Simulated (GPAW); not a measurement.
# LiHF2 (R-3m): the Li K absorption edge, part 2 of 3

What does one-electron theory with a core hole give for the Li K edge of LiHF2 (R-3m)?

GPAW 26.7.0; X-ray absorption from dipole matrix elements to empty bands, plane-wave PAW LDA.

So far. Step 2 (The field without a hole): The mesh shows a gap of 8.06 eV, so the hole is first treated in a charged cell, without the excited electron. Step 3 (Spectrum without a core hole, Li atom 3): Main maxima below 24 eV (height): 5.9 eV (1.18), 8.0 eV (1.56), 11.3 eV (4.21) and 20.1 eV (0.57). A K edge sees empty p states on the absorber.

### 5. Spectrum with FCH, Li atom 3

The holes are 6.3 Å apart. In GPAW the data set carries the hole's charge, so charge=0 means a charged cell and charge=-1 a neutral one. The excited electron is left out and a uniform background balances the charge. After the field has converged, empty bands are computed with the density fixed and the dipole matrix elements are summed.

File xas.py:

```python
import numpy as np
from ase import Atoms
from ase.parallel import parprint, paropen
from gpaw import GPAW, PW, FermiDirac, Mixer, MixerDif, setup_paths
from gpaw.test import gen
setup_paths.insert(0, '.')
gen('Li', name='fch1s', xcname='LDA', corehole=(1, 0, 1), write_xml=True)
from gpaw.mpi import world
world.barrier()

atoms = Atoms('F14Li7H7',
    cell=[[4.40095076, -0.84696337, -4.36668872],
     [-2.93396717, -3.38785348, -4.36668872],
     [-1.46698359, 4.23481685, -4.36668872]],
    scaled_positions=[[0.41330188, 0.41330188, 0.41330188],
     [0.55615902, 0.98473045, 0.69901617],
     [0.98473045, 0.69901617, 0.55615902],
     [0.69901617, 0.55615902, 0.98473045],
     [0.12758759, 0.27044474, 0.84187331],
     [0.84187331, 0.12758759, 0.27044474],
     [0.27044474, 0.84187331, 0.12758759],
     [0.58669812, 0.58669812, 0.58669812],
     [0.72955526, 0.15812669, 0.87241241],
     [0.15812669, 0.87241241, 0.72955526],
     [0.87241241, 0.72955526, 0.15812669],
     [0.30098383, 0.44384098, 0.01526955],
     [0.01526955, 0.30098383, 0.44384098],
     [0.44384098, 0.01526955, 0.30098383],
     [0, 0, 0],
     [0.14285714, 0.57142857, 0.28571429],
     [0.57142857, 0.28571429, 0.14285714],
     [0.28571429, 0.14285714, 0.57142857],
     [0.71428571, 0.85714286, 0.42857143],
     [0.42857143, 0.71428571, 0.85714286],
     [0.85714286, 0.42857143, 0.71428571],
     [0.5, 0.5, 0.5],
     [0.64285714, 0.07142857, 0.78571429],
     [0.07142857, 0.78571429, 0.64285714],
     [0.78571429, 0.64285714, 0.07142857],
     [0.21428571, 0.35714286, 0.92857143],
     [0.92857143, 0.21428571, 0.35714286],
     [0.35714286, 0.92857143, 0.21428571]],
    pbc=True)
atoms.calc = calc = GPAW(legacy_gpaw=True, mode=PW(500), xc='LDA', setups={14: 'fch1s'},
    kpts={'size': (3, 3, 3), 'gamma': True}, occupations=FermiDirac(0.02),
    charge=0, mixer=Mixer(0.1, 5, 50), maxiter=150,
    convergence={'density': 0.0001}, txt='scf.txt')
energy = atoms.get_potential_energy() + calc.get_reference_energy()
ef = calc.get_fermi_level()
out = dict(energy=energy, fermi=ef, forces=atoms.get_forces().tolist())
parprint(f'all-electron energy {energy:.4f} eV, Fermi level {ef:.4f} eV')
ev = np.array([[calc.get_eigenvalues(k, s) for k in range(len(calc.get_ibz_k_points()))] for s in range(calc.get_number_of_spins())])
out['homo'], out['lumo'], out['counts'] = ev[ev < ef].max(), ev[ev > ef].min(), sorted(set((ev < ef).sum((0, 2)).tolist()))
out['filled'] = (ev[:, 0] < ef).sum(1).tolist()

from ase.units import Ha
from gpaw.xas import dipole_matrix_elements
nb = int(calc.get_number_of_electrons() / 2) + 138
top, nb = nb, nb + 8 + nb // 12
nscf = calc.fixed_density(kpts={'size': (4, 4, 4), 'gamma': True}, nbands=nb,
    convergence={'bands': top, 'eigenstates': 1e-5}, maxiter=60, txt='nscf.txt')
cell = atoms.cell.array
ops = [cell.T @ U.T @ np.linalg.inv(cell.T) for U in nscf.wfs.kd.symmetry.op_scc]
filled = [56]  # bands filled in the ground state, by spin
E = np.arange(-6, 34, 0.1)
fwhm = np.interp(E, [4, 25], [0.9, 3.5])
Y, X, zero, highest = 0, 0, 1e9, 1e9
for spin in range(nscf.get_number_of_spins()):
    wfs = nscf.wfs
    A = dipole_matrix_elements(wfs.setups[14])
    eps = np.zeros((wfs.kd.nibzkpts, nb))
    d = np.zeros((3, A.shape[1], wfs.kd.nibzkpts, nb), complex)
    for kpt in wfs.kpt_u:
        if kpt.s == spin and 14 in kpt.P_ani:
            eps[kpt.k] = kpt.eps_n * Ha
            d[:, :, kpt.k] = (kpt.weight * wfs.nspins / 2) ** 0.5 * np.inner(A, kpt.P_ani[14])
    world.sum(eps)
    world.sum(d)
    T = np.einsum('amkn,bmkn->abkn', d, d.conj()).real
    T = sum(np.einsum('ai,ijkn,bj->abkn', R, T, R) for R in ops) / len(ops)
    empty = np.ones_like(eps, bool) & (np.arange(nb) >= filled[spin])
    zero, highest = min(zero, eps[empty].min()), min(highest, eps[:, top - 1].min())
    lines = [(eps, T, empty)] if spin == 0 else lines + [(eps, T, empty)]
for eps, T, empty in lines:
    f = np.einsum('aakn->akn', T).reshape(3, -1)
    x = eps.ravel() - zero
    w = np.interp(x, E, fwhm) / 2.35482
    g = np.exp(-0.5 * ((E[:, None] - x) / w) ** 2) / (w * (2 * np.pi) ** 0.5)
    Y = Y + (f * empty.ravel()) @ g.T
    X = X + (f * ~empty.ravel()) @ g.T
out.update(E=E.round(2).tolist(), xas=Y.tolist(), xes=X.tolist(), zero=zero, valid=highest - zero, nk=len(eps), nb=nb)
for i in range(0, len(E), 10):
    parprint(f'{E[i]:7.2f}', *(f'{v:10.3e}' for v in Y[:, i]))
import json
with paropen('out.json', 'w') as f:
    json.dump(out, f)
```

On the command line:

```sh
$ OMP_NUM_THREADS=1 mpirun -n 4 gpaw python xas.py
```

Numbers of over 12 decimals in the logs are rounded to 6 here.

Log:

```text
Input parameters:
  convergence: {density: 0.0001}
  kpts: {gamma: True,
         size: (3, 3, 3)}
  maxiter: 150
  mixer: {backend: pulay,
          beta: 0.1,
          method: separate,
          nmaxold: 5,
          weight: 50}
  mode: {ecut: 500.0,
         name: pw}
  occupations: {fixmagmom: False,
                name: fermi-dirac,
                width: 0.02}
  setups: {14: fch1s}

Initialize ...

[... PAW data sets ...]

Reference energy: -39200.198772  # eV

Spin-paired calculation

[... convergence settings ...]
Symmetries present (total): 2
  [... symmetry matrices ...]

27 k-points: 3 x 3 x 3 Monkhorst-Pack grid
14 k-points in the irreducible part of the Brillouin zone
       k-points in crystal coordinates                weights
   0:     0.00000000    0.00000000    0.00000000          1/27
   1:     0.00000000    0.00000000    0.33333333          2/27
   2:     0.00000000    0.33333333   -0.33333333          2/27
   3:     0.00000000    0.33333333    0.00000000          2/27
   4:     0.00000000    0.33333333    0.33333333          2/27
   5:     0.33333333   -0.33333333   -0.33333333          2/27
   6:     0.33333333   -0.33333333    0.00000000          2/27
   7:     0.33333333   -0.33333333    0.33333333          2/27
   8:     0.33333333    0.00000000   -0.33333333          2/27
   9:     0.33333333    0.00000000    0.00000000          2/27
          ...
  13:     0.33333333    0.33333333    0.33333333          2/27

Wave functions: Plane wave expansion
  Cutoff energy: 500.000 eV
  Number of coefficients (min, max): 5761, 5803
  Pulay-stress correction: 0.000000 eV/Ang^3 (de/decut=0.000000)
  Using FFTW library
  Wavefunction extrapolation:
    Improved wavefunction reuse through dual PAW basis

Occupation numbers: Fermi-Dirac:
  width: 0.0200  # eV

Eigensolver
   Davidson(niter=2)

Densities:
  Coarse grid: 35*35*35 grid
  Fine grid: 70*70*70 grid
  Total Charge: 1.000000

Density mixing:
  Method: separate
  Backend: pulay
  Linear mixing parameter: 0.1
  old densities: 5
  Width of damping distribution: 1.1
  Damping of long wavelength oscillations: 50

[... Hamiltonian set-up ...]
Number of atoms: 28
Number of atomic orbitals: 91
Number of bands in calculation: 72
Number of valence electrons: 112
Bands to converge: occupied

... initialized

Initializing position-dependent things.

Density initialized from atomic densities
Creating initial wave functions:
  72 bands from LCAO basis set

                Li

             F      F
              F  Li
            Li F   Li
              H F    H F
                     F
         H F    H      H
         F H    F H
             Li  F  Li
               Li F
            F      F

Atomic positions and initial magnetic moments

Positions:
   0 F      0.000000   -0.000000   -5.414282    ( 0.0000,  0.0000,  0.0000)
   1 F     -1.466984   -0.846963   -9.780971    ( 0.0000,  0.0000,  0.0000)
   2 F      1.466984   -0.846963   -9.780971    ( 0.0000,  0.0000,  0.0000)
   3 F      0.000000    1.693927   -9.780971    ( 0.0000,  0.0000,  0.0000)
   4 F     -1.466984    2.540890   -5.414282    ( 0.0000,  0.0000,  0.0000)
   5 F      2.933967    0.000000   -5.414282    ( 0.0000,  0.0000,  0.0000)
   6 F     -1.466984   -2.540890   -5.414282    ( 0.0000,  0.0000,  0.0000)
[...]
25 H     -1.466984    2.540890   -6.550033    ( 0.0000,  0.0000,  0.0000)
  26 H      2.933967    0.000000   -6.550033    ( 0.0000,  0.0000,  0.0000)
  27 H     -1.466984   -2.540890   -6.550033    ( 0.0000,  0.0000,  0.0000)

Unit cell:
           periodic     x           y           z      points  spacing
  1. axis:    yes    4.400951   -0.846963   -4.366689    35     0.1709
  2. axis:    yes   -2.933967   -3.387853   -4.366689    35     0.1709
  3. axis:    yes   -1.466984    4.234817   -4.366689    35     0.1709

  Lengths:   6.257291   6.257291   6.257291
  Angles:   76.673206  76.673206  76.673206

Effective grid spacing dv^(1/3) = 0.1745

iter:   1  -152.992799
iter:   2  -151.252354   -1.58  -1.15
iter:   3  -148.850225   -0.88  -1.22
iter:   4  -148.840164   -2.04  -1.49
iter:   5  -148.769401   -1.85  -1.81
iter:   6  -148.740715   -2.86  -2.32
iter:   7  -148.731679c  -3.61  -2.55
iter:   8  -148.732464c  -3.83  -3.12
iter:   9  -148.731624c  -3.94  -3.16
iter:  10  -148.731481c  -5.57  -3.52
iter:  11  -148.731494c  -5.30  -4.06c
iter:  12  -148.731469c  -5.76  -3.92
iter:  13  -148.731469c  -7.13  -4.42c
iter:  14  -148.731468c  -7.25  -4.59c
iter:  15  -148.731468c  -7.75c -4.73c

Converged after 15 iterations.

Dipole moment: (0.000000, -0.000000, -0.000000) |e|*Ang

Energy contributions relative to reference atoms: (reference = -39200.198772)

Kinetic:       +129.559830
Potential:     -151.208605
External:        +0.000000
XC:            -130.216793
Entropy (-ST):   -0.000000
Local:           +3.134099
SIC:             +0.000000
--------------------------
Free energy:   -148.731468
Extrapolated:  -148.731468

Showing only first 2 kpts
 Kpt  Band  Eigenvalues  Occupancy
  0    54     -2.23429    2.00000
  0    55     -2.23429    2.00000
  0    56      5.41957    0.00000
  0    57      7.64205    0.00000

  1    54     -2.25919    2.00000
  1    55     -2.13554    2.00000
  1    56      5.95094    0.00000
[...]
Fermi level: 0.76909

Gap: 7.468 eV
Transition (v -> c):
  (s=0, k=4, n=55, [0.00, 0.33, 0.33]) -> (s=0, k=0, n=56, [0.00, 0.00, 0.00])
Direct/indirect transitions are different
Direct gap: 7.654 eV
Transition at: (s=0, k=0, n=55, [0.00, 0.00, 0.00])

Forces in eV/Ang:
  0 F    -0.00000   -0.00000    0.23278
  1 F    -0.08713    0.03441   -0.31225
  2 F     0.01376   -0.09266   -0.31225
  3 F     0.07337    0.05825   -0.31225
  4 F    -0.01016    1.29393    1.37824
  5 F     1.12566   -0.63817    1.37824
  6 F    -1.11550   -0.65576    1.37825
[...]
25 H     0.01890    0.00777   -1.04143
 26 H    -0.00272   -0.02025   -1.04141
 27 H    -0.01618    0.01248   -1.04143
Scalar-relativistic atomic LDA calculation for Li (Lithium, Z=3)
Core hole in 1s state (1s occupation: 1.0)
300 radial gridpoints.
|------------------------------------------------|
|------------------------------------------------|
[... the atom generator's iteration count ...]

Energy contributions:
-------------------------
Kinetic:       +4.802428
XC:            -0.868730
Potential:     -8.792701
-------------------------
Total:         -4.859003

state      eigenvalue         ekin         rmax
-----------------------------------------------
1s^1.0 :    -3.111117     4.172383        0.342
2s^1.0 :    -0.451969     0.630045        2.146
2p^0.0 :    -0.373048     0.566752        1.896
-----------------------------------------------
(units: Bohr and Hartree)

Generating PAW setup
Kinetic energy of the core from tauc = 4.172937
Cutoffs:
rc(s)=2.000
rc(p)=2.000
rc(d)=2.000
rc(vbar)=1.800
rc(comp)=2.000
rc(nct)=2.000

Kinetic energy of the core states: 4.172383
Charge: 1.0
Core electrons: 1.0
Valence electrons: 1.0
Pseudo-core charge: 0.040575
Shape function alpha=2.500
Pseudo-electron charge 1.068451
state    eigenvalue         norm
--------------------------------
2s(1) :    -0.451969     1.027876
*s    :     0.548031
2p(0) :    -0.373048     0.945113
*p    :     0.626952
*d    :     0.000000
--------------------------------

Diagonalizing with gridspacing h=0.050

state   all-electron     PAW
-------------------------------
2s:      -0.451969    -0.451984
2p:      -0.373048    -0.373160
*d:                   -0.093511
*f:                   -0.020693
-------------------------------
all-electron energy -39348.9302 eV, Fermi level 0.7691 eV
[...]
31.00  6.001e-04  6.001e-04  7.877e-04
  32.00  6.586e-04  6.586e-04  7.746e-04
  33.00  7.872e-04  7.872e-04  7.199e-04
```

Run time: 8.4 min. Hardware: 4 MPI ranks of Arm Neoverse V1, shared host; peak memory 0.7 GiB.

The Li K spectrum, Li atom 3, full core hole (charged cell) (energy from the lowest empty level; intensity scaled to a mean of 1 over the first 20 eV; polarised curves are means over the symmetry-equivalent atoms):

```tsv
E (eV)	isotropic	ε ⊥ c	ε ∥ c
-2.0	0.00	0.00	0.00
-1.4	0.00	0.00	0.00
-0.8	0.00	0.00	0.00
-0.2	0.01	0.01	0.02
0.4	0.14	0.04	0.32
1.0	0.64	0.20	1.50
1.6	1.88	1.08	3.48
2.2	4.28	4.38	4.07
2.8	4.11	5.33	1.68
3.4	2.21	2.39	1.86
4.0	2.91	2.03	4.67
4.6	2.41	2.27	2.67
5.2	1.77	2.29	0.74
5.8	0.91	1.17	0.40
6.4	0.68	0.67	0.70
7.0	1.04	1.00	1.11
7.6	1.36	1.45	1.17
8.2	1.32	1.59	0.79
8.8	1.15	1.41	0.64
9.4	1.05	1.19	0.78
10.0	0.87	0.88	0.85
10.6	0.59	0.54	0.69
11.2	0.35	0.31	0.45
11.8	0.20	0.17	0.26
12.4	0.13	0.10	0.18
13.0	0.12	0.08	0.19
13.6	0.14	0.10	0.21
14.2	0.17	0.13	0.24
14.8	0.19	0.16	0.25
15.4	0.20	0.17	0.26
16.0	0.22	0.18	0.29
16.6	0.24	0.20	0.33
17.2	0.28	0.21	0.41
17.8	0.33	0.24	0.52
18.4	0.39	0.27	0.62
19.0	0.42	0.30	0.67
19.6	0.43	0.32	0.66
20.2	0.42	0.33	0.59
20.8	0.40	0.34	0.50
21.4	0.38	0.35	0.44
22.0	0.37	0.35	0.40
22.6	0.37	0.36	0.38
23.2	0.37	0.37	0.38
23.8	0.39	0.40	0.37
24.4	0.41	0.43	0.36
25.0	0.42	0.46	0.33
25.6	0.42	0.48	0.30
26.2	0.42	0.49	0.27
26.8	0.40	0.47	0.25
27.4	0.37	0.44	0.23
28.0	0.33	0.38	0.22
28.6	0.29	0.32	0.22
29.2	0.25	0.26	0.22
29.8	0.22	0.22	0.23
30.4	0.20	0.19	0.23
31.0	0.20	0.18	0.24
31.6	0.20	0.19	0.24
```

Main maxima below 24 eV (height): 2.5 eV (4.86), 4.1 eV (2.95), 7.8 eV (1.38) and 19.5 eV (0.43). 

The hole costs E(hole) − E(ground) = 54.67 eV, and the lowest empty level of the hole cell on the spectrum's mesh lies at 5.42 eV, which puts the zero at 60.09 eV. One term is added: -3.34 eV, since the hole is spin-paired here and a spin-polarised one costs that much less in the free atom (computed apart). The photon energy is then 56.75 eV. The tabulated edge of the element is 54.7 eV. The functional and the charged cell's background leave an error in such absolute values: in the free atom LDA prices this hole 1.0 eV below PBE (computed apart), and PBE is itself good to a few eV.

### 6. Excitation energy, Li atom 3

With the excited electron kept in the cell the system stays neutral, and the energy difference is an excitation energy by itself. In a small cell that electron takes up a good share of the lowest empty band, or all of one, which shifts the value from the true onset.

Changed against the first core-hole run: core hole to XCH, with the smearing that suits a partly filled band.

File scf.py:

```python
import numpy as np
from ase import Atoms
from ase.parallel import parprint, paropen
from gpaw import GPAW, PW, FermiDirac, Mixer, MixerDif, setup_paths
from gpaw.test import gen
setup_paths.insert(0, '.')
gen('Li', name='fch1s', xcname='LDA', corehole=(1, 0, 1), write_xml=True)
from gpaw.mpi import world
world.barrier()

atoms = Atoms('F14Li7H7',
    cell=[[4.40095076, -0.84696337, -4.36668872],
     [-2.93396717, -3.38785348, -4.36668872],
     [-1.46698359, 4.23481685, -4.36668872]],
    scaled_positions=[[0.41330188, 0.41330188, 0.41330188],
     [0.55615902, 0.98473045, 0.69901617],
     [0.98473045, 0.69901617, 0.55615902],
     [0.69901617, 0.55615902, 0.98473045],
     [0.12758759, 0.27044474, 0.84187331],
     [0.84187331, 0.12758759, 0.27044474],
     [0.27044474, 0.84187331, 0.12758759],
     [0.58669812, 0.58669812, 0.58669812],
     [0.72955526, 0.15812669, 0.87241241],
     [0.15812669, 0.87241241, 0.72955526],
     [0.87241241, 0.72955526, 0.15812669],
     [0.30098383, 0.44384098, 0.01526955],
     [0.01526955, 0.30098383, 0.44384098],
     [0.44384098, 0.01526955, 0.30098383],
     [0, 0, 0],
     [0.14285714, 0.57142857, 0.28571429],
     [0.57142857, 0.28571429, 0.14285714],
     [0.28571429, 0.14285714, 0.57142857],
     [0.71428571, 0.85714286, 0.42857143],
     [0.42857143, 0.71428571, 0.85714286],
     [0.85714286, 0.42857143, 0.71428571],
     [0.5, 0.5, 0.5],
     [0.64285714, 0.07142857, 0.78571429],
     [0.07142857, 0.78571429, 0.64285714],
     [0.78571429, 0.64285714, 0.07142857],
     [0.21428571, 0.35714286, 0.92857143],
     [0.92857143, 0.21428571, 0.35714286],
     [0.35714286, 0.92857143, 0.21428571]],
    pbc=True)
atoms.calc = calc = GPAW(legacy_gpaw=True, mode=PW(500), xc='LDA', setups={14: 'fch1s'},
    kpts={'size': (3, 3, 3), 'gamma': True}, occupations=FermiDirac(0.04),
    charge=-1, mixer=Mixer(0.1, 5, 50), maxiter=150,
    convergence={'density': 0.0001}, txt='scf.txt')
energy = atoms.get_potential_energy() + calc.get_reference_energy()
ef = calc.get_fermi_level()
out = dict(energy=energy, fermi=ef, forces=atoms.get_forces().tolist())
parprint(f'all-electron energy {energy:.4f} eV, Fermi level {ef:.4f} eV')
ev = np.array([[calc.get_eigenvalues(k, s) for k in range(len(calc.get_ibz_k_points()))] for s in range(calc.get_number_of_spins())])
out['homo'], out['lumo'], out['counts'] = ev[ev < ef].max(), ev[ev > ef].min(), sorted(set((ev < ef).sum((0, 2)).tolist()))
out['filled'] = (ev[:, 0] < ef).sum(1).tolist()
import json
with paropen('out.json', 'w') as f:
    json.dump(out, f)
```

On the command line:

```sh
$ OMP_NUM_THREADS=1 mpirun -n 4 gpaw python scf.py
```

Log:

```text
Input parameters:
  charge: -1
  convergence: {density: 0.0001}
  kpts: {gamma: True,
         size: (3, 3, 3)}
  maxiter: 150
  mixer: {backend: pulay,
          beta: 0.1,
          method: separate,
          nmaxold: 5,
          weight: 50}
  mode: {ecut: 500.0,
         name: pw}
  occupations: {fixmagmom: False,
                name: fermi-dirac,
                width: 0.04}
  setups: {14: fch1s}

Initialize ...
[...]
--------------------------------
2s(1) :    -0.451969     1.027876
*s    :     0.548031
2p(0) :    -0.373048     0.945113
*p    :     0.626952
*d    :     0.000000
--------------------------------

Diagonalizing with gridspacing h=0.050

state   all-electron     PAW
-------------------------------
2s:      -0.451969    -0.451984
2p:      -0.373048    -0.373160
*d:                   -0.093511
*f:                   -0.020693
-------------------------------
all-electron energy -39342.9262 eV, Fermi level 6.2455 eV
[key lines of the parts left out:]
Converged after 15 iterations.
Dipole moment: (0.000000, -0.000000, 0.000000) |e|*Ang
Free energy:   -142.732611
Fermi level: 6.24550
```

It took 66 s on 4 MPI ranks; peak memory 0.37 GiB.

The total-energy difference is 60.67 eV. With the free-atom term of -3.34 eV for this edge, the photon energy is 57.33 eV.

### 7. Reference energy of the cell

The cell and mesh change for the next run, so it gets a reference energy of its own.

File scf.py:

```python
import numpy as np
from ase import Atoms
from ase.parallel import parprint, paropen
from gpaw import GPAW, PW, FermiDirac, Mixer, MixerDif, setup_paths
from gpaw.test import gen
setup_paths.insert(0, '.')
gen('Li', name='nch1s', xcname='LDA', corehole=(1, 0, 0), write_xml=True)
from gpaw.mpi import world
world.barrier()

atoms = Atoms('F2LiH',
    cell=[[-2.93396717, 0, 0],
     [1.46698359, -2.54089011, 0],
     [1.46698359, 0.84696337, 4.36668872]],
    scaled_positions=[[0.17339624, 0.58669812, 0.76009436],
     [0.82660376, 0.41330188, 0.23990564],
     [0, 0, 0],
     [0, 0.5, 0.5]],
    pbc=True)
atoms.calc = calc = GPAW(legacy_gpaw=True, mode=PW(500), xc='LDA', setups={2: 'nch1s'},
    kpts={'size': (7, 7, 7), 'gamma': True}, occupations=FermiDirac(0.02),
    charge=0, mixer=Mixer(0.1, 5, 50), maxiter=150,
    convergence={'density': 0.0001}, txt='scf.txt')
energy = atoms.get_potential_energy() + calc.get_reference_energy()
ef = calc.get_fermi_level()
out = dict(energy=energy, fermi=ef, forces=atoms.get_forces().tolist())
parprint(f'all-electron energy {energy:.4f} eV, Fermi level {ef:.4f} eV')
ev = np.array([[calc.get_eigenvalues(k, s) for k in range(len(calc.get_ibz_k_points()))] for s in range(calc.get_number_of_spins())])
out['homo'], out['lumo'], out['counts'] = ev[ev < ef].max(), ev[ev > ef].min(), sorted(set((ev < ef).sum((0, 2)).tolist()))
out['filled'] = (ev[:, 0] < ef).sum(1).tolist()
import json
with paropen('out.json', 'w') as f:
    json.dump(out, f)
```

Log:

```text
Input parameters:
  convergence: {density: 0.0001}
  kpts: {gamma: True,
         size: (7, 7, 7)}
  maxiter: 150
  mixer: {backend: pulay,
          beta: 0.1,
          method: separate,
          nmaxold: 5,
          weight: 50}
  mode: {ecut: 500.0,
         name: pw}
  occupations: {fixmagmom: False,
                name: fermi-dirac,
                width: 0.02}
  setups: {2: nch1s}

Initialize ...

[...]
--------------------------------
2s(1) :    -0.105610     0.995217
*s    :     0.894390
2p(0) :    -0.041382     0.995581
*p    :     0.958618
*d    :     0.000000
--------------------------------

Diagonalizing with gridspacing h=0.050

state   all-electron     PAW
-------------------------------
2s:      -0.105610    -0.105589
2p:      -0.041382    -0.041286
*d:                    0.026692
*f:                    0.061621
-------------------------------
all-electron energy -5629.1513 eV, Fermi level 0.5992 eV
[key lines of the parts left out:]
Converged after 12 iterations.
Dipole moment: (0.000000, -0.000000, 0.000000) |e|*Ang
Free energy:    -19.495954
Fermi level: 0.59917
```

Wall time 10 s (4 MPI ranks); peak memory 0.18 GiB; 41 s of CPU time.

(Part 2 of 3 ends here.)

[Banner, clock and machine lines of the logs are left out without a mark of their own.]

[Logs are printed without paths, hosts, clocks, repeated set-up lines and the standing remarks that a program may print on its own settings, such as how far it seeks lower states.]

[Hosts, paths, dates, database ids (printed as entryN), source tags and the programs' standing remarks are cut or masked in the printed files.]

[Lists of maxima count a maximum above −3 eV only where it reaches 4 % of the highest in the window and stands out from its surroundings by 2 % of it (1.5 % where it reaches 55 %); shoulders and weaker maxima are passed over, and of the rest the first, up to two pre-edge ones and the few strongest are named.]
